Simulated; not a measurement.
# (CdS)2(ZnSe)2 [0001] superlattice, started as wurtzite: from the cell to its phonons, part 2 of 2

Wanted: phonon frequencies of (CdS)2(ZnSe)2 [0001] superlattice, started as wurtzite and what follows from them.

DFT PBEsol, scalar-relativistic, plane waves, PAW.

So far. Step 4 (Relaxing to small forces for the phonons): The largest force component left is 0.66 meV/Å and the pressure is 0.000 GPa, within the tolerances set. The cell now holds 23.49 Å³/atom. The relaxed cell has a = 4.029, c = 13.367 Å (conventional setting).

The structure was built from a prototype and need not be the compound's stable phase.

## Step 6: Linear response at the zone centre (continued)

Without the LO-TO term. Patterns of degenerate modes are one choice out of their space. Modes at Γ, with each element's share of the kinetic energy:

```csv
mode,frequency (cm⁻¹),symmetry,Cd %,S %,Se %,Zn %
1,0.0,acoustic,39,11,27,23
2,0.0,acoustic,39,11,27,23
3,0.0,acoustic,39,11,27,23
4,33.3,E,65,8,22,5
5,33.3,E,65,8,22,5
6,36.7,E,36,10,26,28
7,36.7,E,36,10,26,28
8,52.3,E,3,18,14,65
9,52.3,E,3,18,14,65
10,105.7,A1,58,7,19,16
11,107.9,A1,38,6,28,28
12,158.0,A1,38,1,16,44
13,185.2,E,38,0,62,0
14,185.2,E,38,0,62,0
15,200.9,E,0,0,48,51
16,200.9,E,0,0,48,51
17,213.4,A1,3,6,42,49
18,221.2,E,0,71,0,28
19,221.2,E,0,71,0,28
20,224.7,A1,4,3,60,33
21,249.4,E,19,81,0,0
22,249.4,E,19,81,0,0
23,277.6,A1,13,75,7,5
24,302.8,A1,7,91,0,2
```

Displacements in mode 5 (33.3 cm⁻¹), the largest set to 1:
```
Cd1  0.00  1.00  0.00
Cd2  0.00 -0.85  0.00
S3   0.00 -0.76  0.00
S4   0.00 -0.45  0.00
Se5  0.00 -0.14  0.00
Se6  0.00  0.91  0.00
Zn7  0.00 -0.45  0.00
Zn8  0.00 -0.14  0.00
```

Displacements in mode 23 (277.6 cm⁻¹), the largest set to 1:
```
Cd1  0.00  0.00 -0.09
Cd2  0.00  0.00 -0.26
S3   0.00  0.00  0.73
S4   0.00  0.00  1.00
Se5  0.00  0.00 -0.15
Se6  0.00  0.00 -0.18
Zn7  0.00  0.00 -0.06
Zn8  0.00  0.00  0.22
```

Before it was imposed, the acoustic sum rule was missed by 6.6e-5 eV/Å² and the charge sum rule by 0.027 e. Small misses are needed for a sound result but don't prove that mesh and cutoff are converged. The lowest optical mode is real, 33.3 cm⁻¹.

The log warns of the k mesh: “the force constants stand on the 6×6×2 k-mesh, whose period is 8.81 times the interband length at k = (0.0000, 0.0000, 0.0000), direct gap 0.680 eV, under 14: take them and everything formed from them as unconverged”.

## Step 7: Another isotope, element Cd, natural mass 112.414 amu

An isotope changes the mass and not the force constants, so no new electronic calculation is needed; the shifts show which modes move this element.

The same force constants with the mass of Cd changed from 112.414 to 115.905 u (phonopy, no LO-TO term). Both lists are sorted by frequency; levels can cross, so a row need not hold one and the same mode. Modes under 3 cm⁻¹ are left out. Isotope shifts, by row:

```csv
q,rank,natural mass (cm⁻¹),changed mass (cm⁻¹)
0 0 0,4,33.31,32.98
0 0 0,5,33.31,32.98
0 0 0,6,36.67,36.47
0 0 0,7,36.67,36.47
0 0 0,8,52.31,52.29
0 0 0,9,52.31,52.29
0 0 0,10,105.7,104.8
0 0 0,11,107.9,107.3
0 0 0,12,158,157.1
0 0 0,13,185.2,184.2
0 0 0,14,185.2,184.2
0 0 0,15,200.9,200.9
0 0 0,16,200.9,200.9
0 0 0,17,213.4,213.3
0 0 0,18,221.2,221.2
0 0 0,19,221.2,221.2
0 0 0,20,224.7,224.5
0 0 0,21,249.4,248.7
0 0 0,22,249.4,248.7
0 0 0,23,277.6,277.1
0 0 0,24,302.8,302.4
```

A mode of this element alone would shift by -1.52 %. The highest zone-centre frequency without the field goes from 302.8 to 302.4 cm⁻¹ (-0.1 %). The product of the frequency ratios over all optical modes at Γ is 0.929; the product rule, (m/m′)^(3k/2) (M′/M)^(3/2) with k = 2 such atoms and M the mass of the cell, gives 0.929.

## Step 8: Another isotope, element S, natural mass 32.06 amu

The same for S, from 32.06 to 33.97 u.

The same force constants with the mass of S changed from 32.060 to 33.968 u (phonopy, no LO-TO term). Both lists are sorted by frequency; levels can cross, so a row need not hold one and the same mode. Modes under 3 cm⁻¹ are left out. Isotope shifts, by row:

```csv
q,rank,natural mass (cm⁻¹),changed mass (cm⁻¹)
0 0 0,4,33.31,33.23
0 0 0,5,33.31,33.23
0 0 0,6,36.67,36.56
0 0 0,7,36.67,36.56
0 0 0,8,52.31,52.04
0 0 0,9,52.31,52.04
0 0 0,10,105.7,105.5
0 0 0,11,107.9,107.7
0 0 0,12,158,158
0 0 0,13,185.2,185.2
0 0 0,14,185.2,185.2
0 0 0,15,200.9,200.9
0 0 0,16,200.9,200.9
0 0 0,17,213.4,213
0 0 0,18,221.2,216.7
0 0 0,19,221.2,216.7
0 0 0,20,224.7,224.5
0 0 0,21,249.4,243.7
0 0 0,22,249.4,243.7
0 0 0,23,277.6,271.8
0 0 0,24,302.8,295
```

A mode of this element alone would shift by -2.85 %. The highest zone-centre frequency without the field goes from 302.8 to 295.0 cm⁻¹ (-2.6 %). The product of the frequency ratios over all optical modes at Γ is 0.850; the product rule, (m/m′)^(3k/2) (M′/M)^(3/2) with k = 2 such atoms and M the mass of the cell, gives 0.849.

## Step 9: Another isotope, element Se, natural mass 78.971 amu

The same for Se, from 78.97 to 81.92 u.

The same force constants with the mass of Se changed from 78.971 to 81.917 u (phonopy, no LO-TO term). Both lists are sorted by frequency; levels can cross, so a row need not hold one and the same mode. Modes under 3 cm⁻¹ are left out. Isotope shifts, by row:

```csv
q,rank,natural mass (cm⁻¹),changed mass (cm⁻¹)
0 0 0,4,33.31,33.17
0 0 0,5,33.31,33.17
0 0 0,6,36.67,36.5
0 0 0,7,36.67,36.5
0 0 0,8,52.31,52.18
0 0 0,9,52.31,52.18
0 0 0,10,105.7,105.3
0 0 0,11,107.9,107.3
0 0 0,12,158,157.6
0 0 0,13,185.2,183.1
0 0 0,14,185.2,183.1
0 0 0,15,200.9,199.2
0 0 0,16,200.9,199.2
0 0 0,17,213.4,211.8
0 0 0,18,221.2,221.2
0 0 0,19,221.2,221.2
0 0 0,20,224.7,222.3
0 0 0,21,249.4,249.4
0 0 0,22,249.4,249.4
0 0 0,23,277.6,277.3
0 0 0,24,302.8,302.8
```

A mode of this element alone would shift by -1.81 %. The highest zone-centre frequency without the field goes from 302.8 to 302.8 cm⁻¹ (+0.0 %). The product of the frequency ratios over all optical modes at Γ is 0.910; the product rule, (m/m′)^(3k/2) (M′/M)^(3/2) with k = 2 such atoms and M the mass of the cell, gives 0.910.

## Step 10: Another isotope, element Zn, natural mass 65.38 amu

The same for Zn, from 65.38 to 67.92 u.

A mode of this element alone would shift by -1.89 %. The highest zone-centre frequency without the field goes from 302.8 to 302.6 cm⁻¹ (-0.0 %). The product of the frequency ratios over all optical modes at Γ is 0.904; the product rule, (m/m′)^(3k/2) (M′/M)^(3/2) with k = 2 such atoms and M the mass of the cell, gives 0.904.

## Step 11: Outcome

```json
{"space group after relaxation (within 0.01 Å)": "P3m1", "volume per atom": "23.5 Å³", "gap on the k-mesh": "0.680 eV", "highest optical mode at the zone centre (no LO-TO term)": "303 cm⁻¹", "top of the zone-centre spectrum with the field": "306 cm⁻¹", "lowest optical zone-centre mode": "33.3 cm⁻¹", "mean high-frequency dielectric constant": "6.97", "mean static dielectric constant": "10.2", "largest Born charge (third of the trace)": "-2.17 e", "imaginary modes at Γ (the only wavevector solved)": "none"}
```

**Reading.** The structure is stable against zone-centre distortions, since no mode there is imaginary; runs at other wavevectors are not part of this account. Without the field, the optical modes at Γ span 33 to 303 cm⁻¹. The dispersion is not part of this account. The highest mode in this list at Γ, 302.8 cm⁻¹, is mostly motion of S (91 % of the kinetic energy). With the macroscopic field of the longitudinal modes the top of the zone-centre spectrum lies at 306 cm⁻¹, against 303 cm⁻¹ without it. Lattice motion raises the mean dielectric constant from 6.966 to 10.23. The strongest infrared line is at 221 cm⁻¹. With the field response the log warns that the k mesh is coarse for the force constants too, so the frequencies may not be converged. In at least one run the field response is not settled by the k meshes in reach, so its dielectric tensor, Born charges and longitudinal modes are rough. The starting cell was built on a prototype and not taken from a measurement, so the phase need not exist. These are harmonic frequencies at zero temperature: anharmonic shifts, linewidths and thermal expansion are left out.

The run (DFPT phonons, PBEsol, ZnCdSeS, 8 atoms, k-mesh 6×6×2, cutoff 420 eV) took 6.2 min on 4 threads of AMD EPYC 9R14 (Zen 4), shared host.

[Logs are printed without paths, hosts, clocks, repeated set-up lines and the standing remarks that a program may print on its own settings, such as how far it seeks lower states.]

[Hosts, paths, dates, database ids (printed as entryN), source tags and the programs' standing remarks are cut or masked in the printed files.]
